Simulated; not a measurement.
## What other settings do to the phonons of Y2C monolayer

Wanted: the effect of changed and faulty phonon settings on Y2C monolayer.

Main program and level: unnamed code; DFT PBEsol, scalar-relativistic, plane waves, PAW.

**1. The starting structure**

The cell holds 3 atoms: 1 C and 2 Y. Its edges and angles: a = 3.501 Å, b = 3.501 Å, c = 28.600 Å, α = 90.0°, β = 90.0°, γ = 120.0°. Vacuum lies along c.

**2. Linear response at the zone centre**

The cell comes from relaxations at this level that are not shown. The zone centre comes first: it holds the modes that light can see, as far as symmetry allows. No field response is asked, since the mesh shows no gap.

Input file input.yaml:

```yaml
crystal:
  lattice:
    - [3.501497109, 0.0, 0.0]
    - [-1.7507485545, 3.0323854477, 0.0]
    - [0.0, 0.0, 28.6]
  atoms:
    - { symbol: C, position: [0.0, 0.0, 0.3496503497] }
    - { symbol: "Y", position: [0.3333333333, 0.6666666667, 0.3966000098] }
    - { symbol: "Y", position: [0.6666666667, 0.3333333333, 0.3027006896] }
  periodic: [true, true, false]
kpoints:
  mp_grid: { grid: [18, 18, 1] }
hamiltonian:
  xc: pbesol
scf:
  occupations: { method: methfessel_paxton, width: 0.15 }
output:
  eigenvalues: true
phonons:
  method: dfpt
```

Started as:

```console
$ dft run input.yaml --threads 8 --pin off --max-ram 14336MiB --backend cpu --events-out ev --progress --plain --runs-dir out
```

Numbers of over 12 decimals in the logs are rounded to 6 here.

Log:

```text
Warning: crystal.symmetry: narrowed to the stabiliser of the run's FFT grids — unitary ops 12 → 6. A phonons.method: dfpt run fills in the rows of the dynamical matrix that it does not solve by its symmetry operations, which is exact only for operations that map its FFT grids onto themselves: filled in by any other, the frequencies could depend on the order in which like atoms are typed, or, by more than the grids' own error, on where the crystal sits among the grids' points. Excluded: 6 operations. The run can therefore solve more perturbations, solve them on more k-points, or both, and cost more. [rest of the remark cut]
Engine: dft, aarch64-unknown-linux-gnu
Pseudopotentials: kind: paw
Pseudopotential: C, paw, valence charge 4, recommended cutoff 420 eV (normal), C.paw
Pseudopotential: Y, paw, valence charge 11, recommended cutoff 420 eV (normal), Y.paw
Functional definition: PBEsol
  exchange = pbesol_x
  correlation = pbesol_c
Crystal: 3 atoms, lattice volume = 303.672 Å³
Basis set: ecut = 420 eV, 5885 PW (Γ), exchange–correlation on 48×48×384 points (8 copies of the dense FFT grid, shifted against one another)
Bands: 17, of which v1, the nominal top of the filled ones, is band 13 counted from 1 (12 counted from 0)
Symmetry: 12 space group operations
k-points: 91 of 324 (irreducible under 2 space group operations, time reversal used)
Non-local potential: C, projectors of the file, l = 0: 2, l = 1: 2, l = 2: 1
Non-local potential: Y, projectors of the file, l = 0: 3, l = 1: 2, l = 2: 2, l = 3: 1
PAW form: soft (Blöchl's): semilocal exchange-correlation on the pseudo side does not see the compensation charge
PAW frozen core: C, regenerated for the run's functional, and the local potential with it (the file was generated under x = pbe(κ = 0.804, μ = 0.219515), c = pbe(β = 0.066725))
PAW frozen core: Y, regenerated for the run's functional, and the local potential with it (the file was generated under x = pbe(κ = 0.804, μ = 0.219515), c = pbe(β = 0.066725))
PAW one-centre angular grid: C, 110 points (default); XC on 64 Gauss nodes
PAW one-centre angular grid: Y, 590 points (default); XC on 64 Gauss nodes
Initial density: superposition of atomic densities (neutral atoms: chi_scale 0, normalization atom), corrected by the library's trained network
Initial wavefunctions: pseudopotential atomic-orbital guess
Functional: x = pbesol(κ = 0.804, μ = 0.123457), c = pbesol(β = 0.046)
SCF iter   1: F=—  HF=-7836.723505 eV  |F-HF|=—  |Δ(HF+E_count)|=         —  Δρ=4.82e-3  dr2=1.44e-1  ethr=1.77e-3  ⟨swp⟩=9.1  Hψ=11270  notcnv=0
preconditioner: auto → LDOS  [metal: Δε(μ)=0.059 eV  Ē_g=4.530 eV  σ=0.150 eV  W_gap=0.33  n_scr=16 (ndim 8)  ℏωp=6.7 eV  f_vac=0.704  D(μ)=2.59/eV (n_scr^D=10)  β→1.0]
SCF iter   2: F=—  HF=-7836.715809 eV  |F-HF|=—  |Δ(HF+E_count)|=   7.70e-3  S|Δr|=    0.00e0  Δρ=3.91e-3  dr2=7.17e-2  ethr=5.54e-4  ⟨swp⟩=2.6  Hψ=3193  notcnv=0
SCF iter   3: F=—  HF=-7836.702240 eV  |F-HF|=—  |Δ(HF+E_count)|=   1.36e-2  S|Δr|=    0.00e0  Δρ=3.52e-4  dr2=8.74e-4  ethr=2.76e-4  ⟨swp⟩=2.8  Hψ=2257  notcnv=0
SCF iter   4: F=—  HF=-7836.702692 eV  |F-HF|=—  |Δ(HF+E_count)|=   4.52e-4  S|Δr|=    0.00e0  Δρ=3.08e-4  dr2=6.16e-4  ethr=3.36e-6  ⟨swp⟩=3.2  Hψ=3315  notcnv=0
SCF iter   5: F=—  HF=-7836.702598 eV  |F-HF|=—  |Δ(HF+E_count)|=   9.35e-5  S|Δr|=    0.00e0  Δρ=6.47e-5  dr2=4.24e-5  ethr=2.37e-6  ⟨swp⟩=2.8  Hψ=3106  notcnv=0
SCF iter   6: F=—  HF=-7836.702617 eV  |F-HF|=—  |Δ(HF+E_count)|=   1.88e-5  S|Δr|=    0.00e0  Δρ=4.17e-5  dr2=8.96e-6  ethr=1.63e-7  ⟨swp⟩=3.2  Hψ=3253  notcnv=0
SCF iter   7: F=—  HF=-7836.702618 eV  |F-HF|=—  |Δ(HF+E_count)|=   3.32e-7  S|Δr|=    0.00e0  Δρ=9.39e-6  dr2=2.87e-7  ethr=3.45e-8  ⟨swp⟩=3.1  Hψ=3313  notcnv=0
SCF iter   8: F=—  HF=-7836.702733 eV  |F-HF|=—  |Δ(HF+E_count)|=   1.15e-4  S|Δr|=    0.00e0  Δρ=2.84e-6  dr2=3.98e-8  ethr=1.10e-9  ⟨swp⟩=3.5  Hψ=3534  notcnv=0
SCF iter   9: F=—  HF=-7836.702733 eV  |F-HF|=—  |Δ(HF+E_count)|=   2.40e-8  S|Δr|=    0.00e0  Δρ=5.36e-7  dr2=1.19e-9  ethr=1.53e-10  ⟨swp⟩=3.0  Hψ=2952  notcnv=0
SCF iter  10: F=—  HF=-7836.702733 eV  |F-HF|=—  |Δ(HF+E_count)|=   1.04e-9  S|Δr|=    0.00e0  Δρ=9.35e-8  dr2=2.67e-11  ethr=4.58e-12  ⟨swp⟩=3.7  Hψ=3786  notcnv=0
SCF iter  11: F=-7836.702733 eV  HF=-7836.702733 eV  |F-HF|=2.18e-11  |Δ(HF+E_count)|=  4.47e-10  S|Δr|=    0.00e0  Δρ=3.79e-8  dr2=5.83e-12  ethr=1.00e-12  ⟨swp⟩=12.0  Hψ=11523  notcnv=0
SCF 1 converged in 11 iterations: F = -7836.702733 eV  dr2 = 5.83e-12
  greatest PAW one-centre occupation: 0.993 electrons in one spin orbital (limit 2), on the Y atom at site 2 (counted from 0), in its partial waves of l = 0
DFPT response loops at Γ: preconditioner auto → none (partly filled bands, converged f_vac=0.701); β = 0.50; Broyden in place of MSR1
SCF converged after 11 iterations
Stability not checked: this state was not tested for a lower state beside it, because cold or Methfessel-Paxton smearing, or corrected tetrahedra, fill the levels in a way that the test cannot read (fill_not_monotonic; see scf.lower_state_search)
Free energy (F): -7836.702733 eV
Harris-Foulkes:  -7836.702733 eV  (|F-HF|=2.18e-11)
Internal energy: -7836.705985 eV  (E = F + TS)
E sigma→0 (E₀):  -7836.703546 eV
Entropy (-TS):   0.003252 eV (1.084 meV/atom)
Fermi energy:    -3.918425 eV
--- Per-component energies (eV) ---
  E_band       = -567.468489
  E_kinetic    = 700.249958
  E_local      = -33475.646460  (includes V_loc(G=0)·N_el)
  E_nonlocal   = 130.512164
  E_hartree    = 16324.776908
  E_xc         = -391.906348
  E_vxc        = -456.750967  (∫ρ·V_xc dr)
  E_paw        = -5641.725433  (= ΣΔE_a)
  E_vpaw       = -115.387079  (= ΣTr[D̂ρ^β])
  E_aug_tail   = 0.000010  (compensation charges beyond the density's cutoff)
  E_ewald      = 14516.714571
  E_core_change = 0.318646  (= ΣΔE_core)
  E_smearing   = 0.003252  (= −TS)
  E_closure    = 0.000000  (closes the sum)
  Σ components = -7836.702733   (vs F -7836.702733, Δ=0.00e0)
--- Band table (eV; the first three rows and the last of 91) ---
  k-point 0: bands = [... 9 lower, -7.9838, -5.4675, -5.4675, -5.0012, -4.2185, -2.6570, -1.8481, -1.8481]
  k-point 1: bands = [... 9 lower, -7.9125, -5.6774, -5.4526, -4.8140, -4.2091, -2.6198, -2.0274, -1.7882]
  k-point 2: bands = [... 9 lower, -7.7082, -6.0080, -5.4138, -4.5499, -4.1724, -2.5641, -2.3947, -1.6154]
  k-point 90: bands = [... 9 lower, -6.6785, -6.0372, -5.7195, -3.7618, -3.4956, -3.0047, -2.3796, -0.8121]
--- Phonons (Γ-DFPT): 6 representative perturbations + reference, on 91 of 324 k-points (Σ response iterations 29) ---
  ASR residual: 1.373e-4 → 0.000e0 eV/Å²; symmetrization residual: 6.626e-6 eV/Å²
  The last average, over the group as it would stand without the narrowing to the FFT grids, took up to 1.119e-7 eV/Å² of the zone centre's force constants
  ASR residual per site (eV/Å²): 1.37e-4 2.55e-5 2.53e-5
  Γ frequencies (cm⁻¹): 0.00 0.00 0.00 135.04 135.04 211.46 261.92 414.88 414.88
  non-analytic LO–TO correction: not included (Born effective charges unavailable; polar crystals: no LO–TO splitting at Γ)
```

It took 69 s on 8 threads of Arm Neoverse V1, shared host; peak memory 2 GiB.

Numbers from this step:

```
gap on the k-mesh                                       : 0 eV
sum-rule residual before enforcement                    : 1.37e-4 eV/Å²
point group                                             : -3m
area per atom                                           : 3.539 Å²
highest optical mode at the zone centre (no LO-TO term) : 414.9 cm⁻¹
lowest optical zone-centre mode                         : 135.0 cm⁻¹
```

Patterns of degenerate modes are one choice out of their space. Modes at Γ, with each element's share of the kinetic energy:

| mode | frequency (cm⁻¹) | symmetry | C % | Y % |
| --- | --- | --- | --- | --- |
| 1 | 0.0 | acoustic | 6 | 94 |
| 2 | 0.0 | acoustic | 6 | 94 |
| 3 | 0.0 | acoustic | 6 | 94 |
| 4 | 135.0 | Eg | 0 | 100 |
| 5 | 135.0 | Eg | 0 | 100 |
| 6 | 211.5 | A1g | 0 | 100 |
| 7 | 261.9 | A2u | 94 | 6 |
| 8 | 414.9 | Eu | 94 | 6 |
| 9 | 414.9 | Eu | 94 | 6 |

Displacements in mode 5 (135.0 cm⁻¹), the largest set to 1:
```
C1   0.00  0.00  0.00
Y2  -1.00 -0.81  0.00
Y3   1.00  0.81  0.00
```

Displacements in mode 9 (414.9 cm⁻¹), the largest set to 1:
```
C1   0.00  1.00  0.00
Y2   0.00 -0.07  0.00
Y3   0.00 -0.07  0.00
```

Before it was imposed, the acoustic sum rule was missed by 1.4e-4 eV/Å². Small misses are needed for a sound result but don't prove that mesh and cutoff are converged. The lowest optical mode is real, 135 cm⁻¹.

**3. The dispersion**

Stability and thermal properties need the whole zone. Linear response on a 6×6×1 q mesh gives force constants as far as a supercell of that size would.

input.yaml: that of step 2 with these lines changed.

```diff
@@ -20 +20,10 @@
   method: dfpt
+  qmesh: [6, 6, 1]
+  temperatures: { t_max: 1000, t_step: 50 }
+  qpath:
+    path:
+      - [0.0, 0.0, 0.0]
+      - [0.5, 0.0, 0.0]
+      - [0.33333333, 0.33333333, 0.0]
+      - [0.0, 0.0, 0.0]
+    npoints: 10
```

Log:

```text
[...]
Crystal: 3 atoms, lattice volume = 303.672 Å³
Basis set: ecut = 420 eV, 5885 PW (Γ), exchange–correlation on 48×48×384 points (8 copies of the dense FFT grid, shifted against one another)
Bands: 17, of which v1, the nominal top of the filled ones, is band 13 counted from 1 (12 counted from 0)
Symmetry: 12 space group operations
k-points: 37 of 324 (irreducible under 6 space group operations, time reversal used)
[...]
SCF iter   1: F=—  HF=-7836.723672 eV  |F-HF|=—  |Δ(HF+E_count)|=         —  Δρ=4.83e-3  dr2=1.44e-1  ethr=1.77e-3  ⟨swp⟩=9.3  Hψ=4603  notcnv=0
[...]
SCF iter  11: F=-7836.702733 eV  HF=-7836.702733 eV  |F-HF|=4.64e-11  |Δ(HF+E_count)|=  4.61e-10  S|Δr|=    0.00e0  Δρ=4.12e-8  dr2=6.58e-12  ethr=1.00e-12  ⟨swp⟩=11.7  Hψ=4657  notcnv=0
SCF 1 converged in 11 iterations: F = -7836.702733 eV  dr2 = 6.58e-12
[...]
phonons: the bands overlap, so this run is a metal and interpolates without the dipole-dipole term. If the crystal is really an insulator or semiconductor, its LO-TO splitting is missing
NSCF: frozen V_eff on 37 k-points
WARN: eigensolver did not converge in 3 slots of this pass, the one above among them; of largest residual over every band (k=35): 1 band(s) unlocked (lowest unlocked band 16, counted from 0; max residual 2.19e-5 eV among the unlocked bands, 2.19e-5 eV over every band); of lowest unlocked band (k=4): band 16
[...]
DFPT response loops at q = (0, 0, 0) (fractional): preconditioner auto → none (partly filled bands, converged f_vac=0.701); β = 0.50; Broyden in place of MSR1
[...]
SCF converged after 11 iterations
[...]
Free energy (F): -7836.702733 eV
[...]
Internal energy: -7836.705985 eV  (E = F + TS)
E sigma→0 (E₀):  -7836.703546 eV
Entropy (-TS):   0.003252 eV (1.084 meV/atom)
Fermi energy:    -3.918425 eV
[...]
--- Band table (eV; the first three rows and the last of 37) ---
  k-point 0: bands = [... 9 lower, -7.9838, -5.4675, -5.4675, -5.0012, -4.2185, -2.6570, -1.8481, -1.8481]
  k-point 1: bands = [... 9 lower, -7.9125, -5.6774, -5.4526, -4.8140, -4.2091, -2.6198, -2.0274, -1.7882]
  k-point 2: bands = [... 9 lower, -7.7082, -6.0080, -5.4138, -4.5499, -4.1724, -2.5641, -2.3947, -1.6154]
  k-point 36: bands = [... 9 lower, -6.3391, -6.3391, -5.6007, -3.2682, -3.2682, -3.2386, -2.1736, -0.4559]
--- Phonons (Γ-DFPT): 6 representative perturbations + reference (Σ response iterations 27) ---
  ASR residual: 1.281e-4 → 0.000e0 eV/Å²; symmetrization residual: 8.899e-7 eV/Å²
[...]
ASR residual per site (eV/Å²): 1.28e-4 2.84e-5 2.79e-5
  Γ frequencies (cm⁻¹): 0.00 0.00 0.00 135.04 135.04 211.46 261.92 414.88 414.88
--- Phonons (arbitrary-q DFPT): 7 irreducible q on the 6×6×1 mesh ---
  q = [0.0000, 0.0000, 0.0000] (star 1, of the zone-centre solve; hermiticity 2.22e-7, symmetrization 2.23e-13, taken by the last average 4.15e-8): -0.00 0.00 0.00 135.04 135.04 211.46 261.92 414.88 414.88
  q = [0.0000, 0.1667, 0.0000] (star 6, 9 solved perturbations on 171 of 324 k-point pairs; hermiticity 4.14e-7, symmetrization 5.39e-10, taken by the last average 1.15e-7): 30.11 60.89 91.67 139.14 147.92 204.62 337.24 406.24 422.68
[...]
q = [0.1667, 0.1667, 0.0000] (star 6, 6 solved perturbations in 1485 linear systems a pass and spin channel, the states on 324 of 324 k-point pairs; hermiticity 3.37e-7, symmetrization 4.47e-10, taken by the last average 8.09e-8): 71.11 103.02 125.56 145.35 161.36 201.99 377.85 413.26 452.61
[...]
sum rule: each row above includes the acoustic sum rule's correction from the zone centre's row sums; it moved no ω² by more than (1.70 cm⁻¹)²
  mesh force constants: q→R imaginary residual 1.38e-18; ASR residual 1.281e-4 → 0.000e0 eV/Å²; symmetrization residual 7.994e-15 eV/Å²
  interpolated dispersion: 31 rows × 9 modes
  density of states and harmonic sums: on the 24×24×1 q-mesh, interpolated from the force constants of a 6×6×1 supercell (no non-analytic term)
  largest difference from the sums on the solved wave vectors: F 2.68e-2 eV, S 3.36e-5 and C_V 6.73e-6 eV/K
  zero-point energy: 0.129790 eV/cell   skipped modes (ω ≤ 0): 3   left out of the sums: 5.79e-4 of the cell's modes: C_V's classical limit lies that fraction below 3 k_B per atom; for a crystal, a wire or a layer, F and S can be off by more, and a phonons.interpolated_qmesh denser along its periods is the remedy for the sampling
```

It took 14 min on 8 threads; peak memory 3.7 GiB; 1.8 h of CPU time.

Numbers from this step:

```
sum-rule residual before enforcement                       : 1.28e-4 eV/Å²
lowest frequency on the path                               : 0 cm⁻¹
highest frequency on the path or at a solved wavevector    : 502.9 cm⁻¹
mean frequency                                             : 232.7 cm⁻¹
lowest mode on the q mesh (acoustic modes at Γ apart)      : 30.11 cm⁻¹
zero-point energy per atom                                 : 43.26 meV
heat capacity at 300 K                                     : 21.95 J/(mol atoms K)
vibrational entropy at 300 K                               : 28.70 J/(mol atoms K)
edges of the widest gap between branches, on path and mesh : 211.5, 261.9 cm⁻¹
```

Frequencies (cm⁻¹) solved at each irreducible wavevector; negative means imaginary. Frequencies by wavevector, by row:

| q in reciprocal lattice units | star | mode 1 | mode 2 | mode 3 | mode 4 | mode 5 | mode 6 | mode 7 | mode 8 | mode 9 |
| --- | --- | --- | --- | --- | --- | --- | --- | --- | --- | --- |
| 0 0 0 | 1 | 0 | 0 | 0 | 135 | 135 | 211.5 | 261.9 | 414.9 | 414.9 |
| 0 0.1667 0 | 6 | 30.1 | 60.9 | 91.7 | 139.1 | 147.9 | 204.6 | 337.2 | 406.2 | 422.7 |
| 0 0.3333 0 | 6 | 90 | 107.5 | 127.6 | 140.2 | 168.6 | 203.3 | 384.8 | 403.3 | 471.5 |
| 0 -0.5 0 | 3 | 121.9 | 132.7 | 136.5 | 143.5 | 188.6 | 202.4 | 385.1 | 403.7 | 502.9 |
| 0.1667 0.1667 0 | 6 | 71.1 | 103 | 125.6 | 145.3 | 161.4 | 202 | 377.9 | 413.3 | 452.6 |
| 0.1667 0.3333 0 | 12 | 119.8 | 133 | 139.3 | 153.4 | 176.2 | 199.1 | 390.1 | 423.4 | 485.9 |
| 0.3333 0.3333 0 | 2 | 140.3 | 145 | 145 | 172.2 | 172.2 | 190.3 | 381.6 | 459.1 | 459.1 |

Symmetry leaves 7 wavevectors to solve. The lowest mode among them, the acoustic zeros apart, lies at q = (0, 0.167, 0) and is real, 30.1 cm⁻¹.

**4. Test: a larger cell**

The change under test: a larger cell. A larger cell should soften most modes. Against the base run the input also has a 2×2×1 q mesh and a cap on SCF iterations.

input.yaml: that of step 3 with these lines changed.

```diff
@@ -2,5 +2,5 @@
   lattice:
-    - [3.501497109, 0.0, 0.0]
-    - [-1.7507485545, 3.0323854477, 0.0]
-    - [0.0, 0.0, 28.6]
+    - [3.7115869355, 0.0, 0.0]
+    - [-1.8557934677, 3.2143285745, 0.0]
+    - [0.0, 0.0, 30.316]
   atoms:
@@ -16,2 +16,3 @@
   occupations: { method: methfessel_paxton, width: 0.15 }
+  max_iter: 100
 output:
@@ -20,3 +21,3 @@
   method: dfpt
-  qmesh: [6, 6, 1]
+  qmesh: [2, 2, 1]
   temperatures: { t_max: 1000, t_step: 50 }
```

Log:

```text
[...]
Crystal: 3 atoms, lattice volume = 361.678 Å³
Basis set: ecut = 420 eV, 7097 PW (Γ), exchange–correlation on 50×50×432 points (8 copies of the dense FFT grid, shifted against one another)
Bands: 17, of which v1, the nominal top of the filled ones, is band 13 counted from 1 (12 counted from 0)
Symmetry: 12 space group operations
k-points: 37 of 324 (irreducible under 6 space group operations, time reversal used)
[...]
SCF iter   1: F=—  HF=-7836.261279 eV  |F-HF|=—  |Δ(HF+E_count)|=         —  Δρ=4.32e-3  dr2=1.10e-1  ethr=1.77e-3  ⟨swp⟩=8.7  Hψ=4393  notcnv=0
[...]
SCF iter  11: F=-7836.244813 eV  HF=-7836.244813 eV  |F-HF|=3.46e-11  |Δ(HF+E_count)|=  2.00e-10  S|Δr|=    0.00e0  Δρ=1.98e-8  dr2=1.44e-12  ethr=1.00e-12  ⟨swp⟩=11.3  Hψ=4328  notcnv=0
SCF 1 converged in 11 iterations: F = -7836.244813 eV  dr2 = 1.44e-12
[...]
SCF converged after 11 iterations
[...]
Free energy (F): -7836.244813 eV
[...]
Internal energy: -7836.246036 eV  (E = F + TS)
E sigma→0 (E₀):  -7836.245119 eV
Entropy (-TS):   0.001223 eV (0.408 meV/atom)
Fermi energy:    -3.808570 eV
[...]
--- Band table (eV; the first three rows and the last of 37) ---
  k-point 0: bands = [... 9 lower, -7.5241, -5.0715, -5.0715, -5.0414, -4.0245, -2.6298, -1.9632, -1.9632]
  k-point 1: bands = [... 9 lower, -7.4659, -5.3674, -5.0626, -4.7672, -4.0167, -2.5970, -2.1081, -1.9147]
  k-point 2: bands = [... 9 lower, -7.2974, -5.6756, -5.0402, -4.5212, -3.9881, -2.5414, -2.4143, -1.7745]
  k-point 36: bands = [... 9 lower, -6.0819, -6.0819, -5.3965, -3.2906, -3.2906, -3.1844, -2.2590, -0.8669]
[...]
ASR residual: 5.469e-5 → 0.000e0 eV/Å²; symmetrization residual: 1.009e-6 eV/Å²
[...]
ASR residual per site (eV/Å²): 5.47e-5 2.38e-5 2.27e-5
  Γ frequencies (cm⁻¹): -55.29 0.00 0.00 0.00 96.08 96.08 172.68 274.54 274.54
--- Phonons (arbitrary-q DFPT): 2 irreducible q on the 2×2×1 mesh ---
[...]
interpolated dispersion: 31 rows × 9 modes
[...]
zero-point energy: 0.092739 eV/cell   skipped modes (ω ≤ 0): 5, of them read as no rigid motion or as one in doubt: 2 (1.750e-2 modes/cell left out, lowest -55.29 cm⁻¹)   left out of the sums: 2.78e-3 of the cell's modes: C_V's classical limit lies that fraction below 3 k_B per atom; for a crystal, a wire or a layer, F and S can be off by more, and a phonons.interpolated_qmesh denser along its periods is the remedy for the sampling
```

The job ended after 2.8 min (8 threads; peak memory 2 GiB; 21 min of CPU time).

The run finished. A setting was moved off its sound value on purpose, so it serves as a test and not as the result.

The fault put into the input: a cell 6 % too long on each side.

[end of part 1 of 2]

[Logs are printed without paths, hosts, clocks, repeated set-up lines and the standing remarks that a program may print on its own settings, such as how far it seeks lower states.]

[Hosts, paths, dates, database ids (printed as entryN), source tags and the programs' standing remarks are cut or masked in the printed files.]
